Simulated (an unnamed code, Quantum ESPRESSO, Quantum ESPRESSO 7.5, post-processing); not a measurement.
## Thickness dependence of honeycomb AlP

Aim: screening, gap and ionisation potential of honeycomb AlP against the number of layers.

Main program and level: Quantum ESPRESSO 7.5; plane-wave DFT, PBE, GBRV ultrasoft pseudopotentials (geometry by the unnamed code with PAW datasets; geometry under PBE and PBE-D3(BJ)).

This is a report of a sequence of runs, with most program output left out.

**1. The structure**

The cell holds 2 atoms: 1 P and 1 Al. Cell: a = 3.940 Å, b = 3.940 Å, c = 17.300 Å, α = 90.0°, β = 90.0°, γ = 120.0°. It derives from AlP. Vacuum lies along c.

This sheet is a model structure: its symmetry is held, and its stability is not tested here.

**2. Geometry from the unnamed code, 1 layer**

A relaxation in the unnamed code fixes the structure of this slab for the runs on it.

The input, input.yaml:

```yaml
crystal:
  lattice:
    - [3.94, 0.0, 0.0]
    - [-1.97, 3.4121400909, 0.0]
    - [0.0, 0.0, 17.3]
  atoms:
    - { symbol: P, position: [0.6666666667, 0.3333333333, 0.4913294798] }
    - { symbol: Al, position: [0.3333333333, 0.6666666667, 0.5086705202] }
kpoints:
  mp_grid: { grid: [6, 6, 1] }
hamiltonian:
  xc: pbe
scf:
  occupations: { method: fermi_dirac, width: 0.05 }
  convergence: { dr2_threshold: 1.0e-08 }
efield:
  axis: 3
  dipole_correction: true
  ramp_position: 0.97
  ramp_width: 0.04
relax:
  f_tol: 0.01
  cell: { fix: [c, alpha, beta] }
output:
  write_potential: true
  write_density: true
  volumetric_format: npy
```

Started as:

```sh
$ dft run input.yaml --threads 2 --pin off --max-ram 4096MiB --backend cpu --events-out ev --progress --plain --runs-dir out
```

The job ended after 8.2 s (2 threads of Arm Neoverse N1, shared host; peak memory 0.37 GiB; 15 s of CPU time).

Relaxation path:

```
step  energy less that of the first step (eV)  largest force component (eV/Å)  pressure (GPa)  volume (Å³)
   1                                   0.0000                          0.1400           -0.20       232.58
   2                                  -0.0046                          0.1036           -0.09       231.75
   3                                  -0.0117                          0.0376           -0.03       232.19
   4                                  -0.0141                          0.0069            0.00       232.53
   5                                  -0.0142                          0.0025           -0.01       232.61
  6*                                  -0.0142                          0.0025           -0.01       232.61
```

Relaxation steps marked * repeat the geometry before them on a plane-wave basis chosen anew for their cell, so energy and pressure can jump there.

Forces are held to the 6 operations that the run works with; a distortion that breaks them can't arise in this run.

```
cell as run  before  after  change
      a (Å)   3.940  3.940  +0.0 %
      b (Å)   3.940  3.940  +0.0 %
```

The atoms that moved most (Å, along periodic axes as changes of fractional coordinates times the final cell, across vacuum about the mean position):

```
atom     dx     dy      dz  length
  P1  0.000  0.000   0.142   0.142
 Al2  0.000  0.000  -0.142   0.142
```

The relaxed structure:

```xyz
2
Lattice="3.9403 0.0000 0.0000 -1.9701 3.4124 0.0000 0.0000 0.0000 17.3000" Properties=species:S:1:pos:R:3
P     1.9701    1.1375    8.6424
Al    0.0000    2.2749    8.6576
```

Read from the output:

```
free energy                                                      : -1293.3915 eV
Fermi energy                                                     : -2.364 eV
gap by band count                                                : 2.313 eV
symmetry operations                                              : 6
dipole along the normal                                          : 0.003001 e·Å
vacuum level at the upper face over a Fermi level inside the gap : 4.187 eV
vacuum level at the lower face over a Fermi level inside the gap : 4.227 eV
```

**3. Self-consistent run, 1 layer: no field**

The zero-field run is the reference. tefield and dipfield are on already, so that all runs share k-points and boundary.

Level of this step: plane-wave DFT, PBE, GBRV ultrasoft pseudopotentials (Quantum ESPRESSO 7.5).

The input, n1.f0.in:

```
&control
  prefix = 'n1.f0'
  outdir = './out'
  pseudo_dir = './pseudo'
  calculation = 'scf'
  tprnfor = .true.
  tefield = .true.
  dipfield = .true.
/
&system
  ibrav = 0
  nat = 2
  ntyp = 2
  ecutwfc = 40
  ecutrho = 200
  occupations = 'smearing'
  smearing = 'fd'
  degauss = 0.004
  edir = 3
  emaxpos = 0.97
  eopreg = 0.04
  eamp = 0.0
  nbnd = 8
/
&electrons
  conv_thr = 1e-09
  mixing_beta = 0.4
  electron_maxstep = 120
  mixing_mode = 'plain'
/
ATOMIC_SPECIES
  P   30.9738  p_pbe_v1.5.uspp.F.UPF
  Al  26.9815  al_pbe_v1.uspp.F.UPF
CELL_PARAMETERS angstrom
  3.94027883511312 -0.00000000000000 -0.00000000000000
  -1.97013941755656 3.41238156920212 0.00000000000000
  -0.00000000000000 0.00000000000000 17.30000000000000
ATOMIC_POSITIONS crystal
  P   0.666666666667 0.333333333333 0.499559265203
  Al  0.333333333333 0.666666666667 0.500440734797
K_POINTS automatic
  6 6 1 0 0 0
```

Started as:

```sh
$ OMP_NUM_THREADS=1 mpirun -n 2 pw.x -nk 2 -in n1.f0.in > n1.f0.out
```

This step gave:

| Quantity | Value |
| --- | --- |
| free energy | -302.5988 eV |
| Fermi energy | -2.362 eV |
| dipole along the normal | 0.002998 e·Å |
| valence top, on the run's zero | -3.511 eV |
| conduction bottom, on the run's zero | -1.221 eV |
| gap by band count | 2.291 eV |

The run needed 9 iterations to bring the estimated error under 1e-09 Ry.

**4. Potential by pp.x, 1 layer**

plot_num = 11 writes the bare and Hartree potential. It leaves out exchange and correlation, which fade slowly, so it flattens close to the surface.

The input, n1.f0.pot.in:

```
&inputpp
  prefix = 'n1.f0'
  outdir = './out'
  filplot = 'n1.f0.pot.dat'
  plot_num = 11
/
```

Started as:

```sh
$ OMP_NUM_THREADS=1 mpirun -n 2 pp.x -in n1.f0.pot.in > n1.f0.pot.out
```

Numbers from this step:

```
slope of the potential above                                          : 5.45e-5 eV/Å
upper vacuum line continued to the top atoms, over the valence top    : 5.327 eV
slope of the potential below                                          : -3.75e-5 eV/Å
lower vacuum line continued to the bottom atoms, over the valence top : 5.368 eV
vacuum level at the upper face over the valence top of the mesh       : 5.328 eV
vacuum level at the lower face over the valence top of the mesh       : 5.368 eV
```

Electrostatic potential energy of an electron, with the sawtooth; zero at the highest filled level of the SCF mesh. Potential energy, planar mean against z:

```
z (Å)  potential energy, planar mean (eV)
  0.0                                5.36
  0.5                                5.37
  1.0                                5.37
  1.5                                5.37
  2.0                                5.37
  2.5                                5.37
  3.0                                5.37
  3.5                                5.37
  4.0                                5.37
  4.5                                5.37
  5.0                                5.37
  5.5                                5.36
  6.0                                5.32
  6.5                                5.19
  7.0                                4.68
  7.5                                2.79
  8.0                               -3.78
  8.5                               -14.8
  9.0                               -11.0
  9.5                              -0.232
 10.0                                3.79
 10.5                                4.93
 11.0                                5.22
 11.5                                5.30
 12.0                                5.32
 12.5                                5.33
 13.0                                5.33
 13.5                                5.33
 14.0                                5.33
 14.5                                5.33
 15.0                                5.33
 15.5                                5.33
 16.0                                5.33
 16.5                                5.33
 17.0                                5.34
```

**5. Self-consistent run, 1 layer: field 0.1 V/Å**

eamp is the field in Hartree atomic units (1 a.u. = 51.42 V/Å). With dipfield on, it is the field in the vacuum beside an isolated sheet. The run starts from the density of the one before.

n1.f1.in, as its differences from the input of step 3:

```diff
@@ -1,3 +1,3 @@
 &control
-  prefix = 'n1.f0'
+  prefix = 'n1.f1'
   outdir = './out'
@@ -21,3 +21,3 @@
   eopreg = 0.04
-  eamp = 0.0
+  eamp = 0.00194469
   nbnd = 8
@@ -29,2 +29,3 @@
   mixing_mode = 'plain'
+  startingpot = 'file'
 /
```

Started as:

```sh
$ cp -r out/n1.f0.save out/n1.f1.save
$ OMP_NUM_THREADS=1 mpirun -n 2 pw.x -nk 2 -in n1.f1.in > n1.f1.out
```

This step gave:

- free energy: -302.6002 eV
- Fermi energy: -2.365 eV
- dipole along the normal: 0.02563 e·Å
- valence top, on the run's zero: -3.498 eV
- conduction bottom, on the run's zero: -1.207 eV

**6. Electrostatic potential, 1 layer**

The input, n1.f1.pot.in:

```
&inputpp
  prefix = 'n1.f1'
  outdir = './out'
  filplot = 'n1.f1.pot.dat'
  plot_num = 11
/
```

Started as:

```sh
$ OMP_NUM_THREADS=1 mpirun -n 2 pp.x -in n1.f1.pot.in > n1.f1.pot.out
```

Numbers from this step:

```
slope of the potential above                                          : 0.1000 eV/Å
upper vacuum line continued to the top atoms, over the valence top    : 5.177 eV
slope of the potential below                                          : 0.09995 eV/Å
lower vacuum line continued to the bottom atoms, over the valence top : 5.520 eV
```

The slope in the vacuum is 0.100 eV/Å for an applied 0.10 V/Å, as it should be.

**7. Bands along a path, 1 layer: no field**

The density is frozen and the levels are solved along a path.

n1.f0.bands.in, as its differences from the input of step 5:

```diff
@@ -1,7 +1,6 @@
 &control
-  prefix = 'n1.f1'
+  prefix = 'n1.f0.bands'
   outdir = './out'
   pseudo_dir = './pseudo'
-  calculation = 'scf'
-  tprnfor = .true.
+  calculation = 'bands'
   tefield = .true.
@@ -21,3 +20,3 @@
   eopreg = 0.04
-  eamp = 0.00194469
+  eamp = 0.0
   nbnd = 8
@@ -25,7 +24,6 @@
 &electrons
-  conv_thr = 1e-09
+  conv_thr = 1e-07
   mixing_beta = 0.4
   electron_maxstep = 120
-  mixing_mode = 'plain'
-  startingpot = 'file'
+  mixing_mode = 'local-TF'
 /
@@ -41,3 +39,7 @@
   Al  0.333333333333 0.666666666667 0.500440734797
-K_POINTS automatic
-  6 6 1 0 0 0
+K_POINTS crystal_b
+4
+  0.0000000000 0.0000000000 0.0000000000 12
+  0.5000000000 0.0000000000 0.0000000000 12
+  0.3333333333 0.3333333333 0.0000000000 12
+  0.0000000000 0.0000000000 0.0000000000 1
```

Started as:

```sh
$ cp -r out/n1.f0.save out/n1.f0.bands.save
$ cp out/n1.f0.xml out/n1.f0.bands.xml
$ OMP_NUM_THREADS=1 mpirun -n 2 pw.x -nk 2 -in n1.f0.bands.in > n1.f0.bands.out
```

Read from the output:

- dipole along the normal: 0.002998 e·Å
- valence top, on the run's zero: -3.511 eV
- conduction bottom, on the run's zero: -1.220 eV

Band numbers count within the set of bands kept for display. The electronic bands at the labelled points (eV, zero at the highest filled level of the SCF mesh; v1 is the highest filled band, c1 the lowest empty one):

```
  point     v3     v2     v1    c1    c2    c3    c4
      Γ  -1.89  -0.95  -0.95  2.29  4.39  4.53  4.53
halfway  -3.44  -1.53  -1.30  2.91  4.53  4.76  6.03
      M  -5.29  -1.96  -0.31  2.32  2.60  6.82  7.27
halfway  -5.18  -2.82  -0.18  2.65  3.76  6.22  6.85
      K  -5.08  -3.50   0.00  2.64  5.42  5.84  6.34
halfway  -3.73  -2.04  -1.12  4.00  4.23  4.51  5.43
      Γ  -1.89  -0.95  -0.95  2.29  4.39  4.53  4.53
```

Along this path the valence top lies at K and the conduction bottom at Γ.

**8. Polarisability from the dipole between 0 and 0.1 V/A, 1 layer**

Read from the output:

```
change of slope in the vacuum : 0.09999 eV/Å
polarisability a cell         : 3.259 Å³
sheet polarisability 4πα/A    : 3.046 Å
```

The change of the potential energy, second field less first by z:

z (Å), change of the potential energy, second field less first (eV) and a bar from the least value:
```
      0.0     -0.356 #######
      0.5     -0.662 
      1.0     -0.612 #
      1.5     -0.562 ##
      2.0     -0.512 ###
      2.5     -0.462 #####
      3.0     -0.412 ######
      3.5     -0.362 #######
      4.0     -0.312 ########
      4.5     -0.262 #########
      5.0     -0.212 ##########
      5.5     -0.163 ############
      6.0     -0.115 #############
      6.5     -0.071 ##############
      7.0     -0.034 ###############
      7.5     -0.011 ###############
      8.0     -0.003 ###############
      8.5     -0.001 ###############
      9.0      0.002 ###############
      9.5      0.005 ###############
     10.0      0.019 ################
     10.5      0.048 ################
     11.0      0.089 #################
     11.5      0.135 ##################
     12.0      0.184 ####################
     12.5      0.234 #####################
     13.0      0.283 ######################
     13.5      0.333 #######################
     14.0      0.383 ########################
     14.5      0.433 #########################
     15.0      0.483 ###########################
     15.5      0.533 ############################
     16.0      0.583 #############################
     16.5      0.633 ##############################
     17.0      0.232 #####################
```

**9. Relaxation with the unnamed code, 2 layers**

Level of this step: plane-wave DFT, PBE-D3(BJ), unnamed-code PAW (unnamed code).

System of this step: honeycomb AlP, 2 layers, AA' stacking. The cell holds 4 atoms: 2 P and 2 Al. Its edges and angles: a = 3.940 Å, b = 3.940 Å, c = 20.900 Å, α = 90.0°, β = 90.0°, γ = 120.0°. It derives from AlP. Vacuum lies along c.

input.yaml, the sections that differ from step 2:

```yaml
crystal:
  lattice:
    - [3.94, 0.0, 0.0]
    - [-1.97, 3.4121400909, 0.0]
    - [0.0, 0.0, 20.9]
  atoms:
    - { symbol: P, position: [0.6666666667, 0.3333333333, 0.4066985646] }
    - { symbol: Al, position: [0.3333333333, 0.6666666667, 0.4210526316] }
    - { symbol: P, position: [0.3333333333, 0.6666666667, 0.5789473684] }
    - { symbol: Al, position: [0.6666666667, 0.3333333333, 0.5933014354] }
hamiltonian:
  xc: pbe
  dispersion: d3bj
# kpoints, scf, efield, relax, output: as in step 2
```

Started as:

```sh
$ dft run input.yaml --threads 2 --pin off --max-ram 4096MiB --backend cpu --events-out ev --progress --plain --runs-dir out
```

The job ended after 25 s (2 threads; peak memory 0.4 GiB).

Step by step:

```
step  energy less that of the first step (eV)  largest force component (eV/Å)  pressure (GPa)  volume (Å³)
   1                                   0.0000                          0.4610           -0.66       280.98
   2                                  -0.1810                          0.6143           -0.30       279.33
   3                                  -0.3966                          0.9084            0.03       279.93
   4                                  -0.6696                          1.2117            0.16       282.46
   5                                  -0.9859                          1.0812            0.17       283.93
   6                                  -1.2201                          0.4504           -0.45       284.72
   7                                  -1.1807                          1.2980            0.11       273.74
   8                                  -1.2707                          0.0971            0.17       274.00
   9                                  -1.2720                          0.0163            0.03       275.03
  10                                  -1.2721                          0.0031            0.00       275.11
 11*                                  -1.2718                          0.0030            0.00       275.11
```

Relaxation steps marked * repeat the geometry before them on a plane-wave basis chosen anew for their cell, so energy and pressure can jump there. Relaxation step 7 was tried and not accepted.

```
cell as run  before  after  change
      a (Å)   3.940  3.899  -1.0 %
      b (Å)   3.940  3.899  -1.0 %
```

The atoms that moved most (Å, along periodic axes as changes of fractional coordinates times the final cell, across vacuum about the mean position):

```
atom     dx     dy      dz  length
 Al4  0.000  0.000  -1.027   1.027
 Al2  0.000  0.000   0.727   0.727
  P1  0.000  0.000   0.347   0.347
  P3  0.000  0.000  -0.047   0.047
```

Final coordinates:

```xyz
4
Lattice="3.8987 0.0000 0.0000 -1.9493 3.3763 0.0000 0.0000 0.0000 20.9000" Properties=species:S:1:pos:R:3
P     1.9493    1.1254    8.8473
Al    0.0000    2.2509    9.5273
P     0.0000    2.2509   12.0527
Al    1.9493    1.1254   11.3727
```

Read from the output:

| Item | Value |
| --- | --- |
| free energy | -2588.9466 eV |
| Fermi energy | -1.944 eV |
| gap by band count | 1.650 eV |
| dipole along the normal | -5.40e-5 e·Å |
| vacuum level at the upper face over a Fermi level inside the gap | 5.126 eV |
| vacuum level at the lower face over a Fermi level inside the gap | 5.125 eV |

**10. Ground state, 2 layers: no field**

Level of this step: plane-wave DFT, PBE, GBRV ultrasoft pseudopotentials (Quantum ESPRESSO 7.5).

The input, n2.f0.in:

```
&control
  prefix = 'n2.f0'
  outdir = './out'
  pseudo_dir = './pseudo'
  calculation = 'scf'
  tprnfor = .true.
  tefield = .true.
  dipfield = .true.
/
&system
  ibrav = 0
  nat = 4
  ntyp = 2
  ecutwfc = 40
  ecutrho = 200
  occupations = 'smearing'
  smearing = 'fd'
  degauss = 0.004
  edir = 3
  emaxpos = 0.97
  eopreg = 0.04
  eamp = 0.0
  nbnd = 12
/
&electrons
  conv_thr = 1e-09
  mixing_beta = 0.4
  electron_maxstep = 120
  mixing_mode = 'plain'
/
ATOMIC_SPECIES
  P   30.9738  p_pbe_v1.5.uspp.F.UPF
  Al  26.9815  al_pbe_v1.uspp.F.UPF
CELL_PARAMETERS angstrom
  3.89866999262454 -0.00000000000000 -0.00000000000000
  -1.94933499631227 3.37634725458494 -0.00000000000000
  -0.00000000000000 -0.00000000000000 20.90000000000000
ATOMIC_POSITIONS crystal
  P   0.666666666667 0.333333333333 0.423316811305
  Al  0.333333333333 0.666666666667 0.455850445356
  P   0.333333333333 0.666666666667 0.576682893210
  Al  0.666666666667 0.333333333333 0.544149850129
K_POINTS automatic
  6 6 1 0 0 0
```

Started as:

```sh
$ OMP_NUM_THREADS=1 mpirun -n 2 pw.x -nk 2 -in n2.f0.in > n2.f0.out
```

Read from the output:

| Property | Result |
| --- | --- |
| free energy | -606.4724 eV |
| Fermi energy | -1.949 eV |
| dipole along the normal | 2.08e-5 e·Å |
| valence top, on the run's zero | -2.772 eV |
| conduction bottom, on the run's zero | -1.132 eV |
| gap by band count | 1.640 eV |

**11. Electrostatic potential, 2 layers**

The input, n2.f0.pot.in:

```
&inputpp
  prefix = 'n2.f0'
  outdir = './out'
  filplot = 'n2.f0.pot.dat'
  plot_num = 11
/
```

Started as:

```sh
$ OMP_NUM_THREADS=1 mpirun -n 2 pp.x -in n2.f0.pot.in > n2.f0.pot.out
```

This step gave:

- slope of the potential above: 3.05e-5 eV/Å
- upper vacuum line continued to the top atoms, over the valence top: 5.942 eV
- slope of the potential below: -2.39e-5 eV/Å
- lower vacuum line continued to the bottom atoms, over the valence top: 5.942 eV
- vacuum level at the upper face over the valence top of the mesh: 5.942 eV
- vacuum level at the lower face over the valence top of the mesh: 5.942 eV

**12. SCF with pw.x, 2 layers: field 0.1 V/Å**

n2.f1.in, as its differences from the input of step 10:

```diff
@@ -1,3 +1,3 @@
 &control
-  prefix = 'n2.f0'
+  prefix = 'n2.f1'
   outdir = './out'
@@ -21,3 +21,3 @@
   eopreg = 0.04
-  eamp = 0.0
+  eamp = 0.00194469
   nbnd = 12
@@ -29,2 +29,3 @@
   mixing_mode = 'plain'
+  startingpot = 'file'
 /
```

Started as:

```sh
$ cp -r out/n2.f0.save out/n2.f1.save
$ OMP_NUM_THREADS=1 mpirun -n 2 pw.x -nk 2 -in n2.f1.in > n2.f1.out
```

This step gave:

- free energy: -606.4744 eV
- Fermi energy: -1.934 eV
- dipole along the normal: 0.03906 e·Å
- valence top, on the run's zero: -2.757 eV
- conduction bottom, on the run's zero: -1.117 eV

**13. Potential by pp.x, 2 layers**

The input, n2.f1.pot.in:

```
&inputpp
  prefix = 'n2.f1'
  outdir = './out'
  filplot = 'n2.f1.pot.dat'
  plot_num = 11
/
```

Started as:

```sh
$ OMP_NUM_THREADS=1 mpirun -n 2 pp.x -in n2.f1.pot.in > n2.f1.pot.out
```

Read from the output:

| Quantity | Value |
| --- | --- |
| slope of the potential above | 0.1000 eV/Å |
| upper vacuum line continued to the top atoms, over the valence top | 5.834 eV |
| slope of the potential below | 0.09997 eV/Å |
| lower vacuum line continued to the bottom atoms, over the valence top | 6.051 eV |

The slope in the vacuum is 0.100 eV/Å for an applied 0.10 V/Å, as it should be.

(Part 1 of 2 ends here.)

[Logs are printed without paths, hosts, clocks, repeated set-up lines and the standing remarks that a program may print on its own settings, such as how far it seeks lower states.]

[Hosts, paths, dates, database ids (printed as entryN), source tags and the programs' standing remarks are cut or masked in the printed files.]

[Maps of the electrostatic potential energy from the unnamed code leave out the sawtooth potential of an applied field or a dipole correction, so their vacuum need not be flat; planar profiles and work functions include it.]
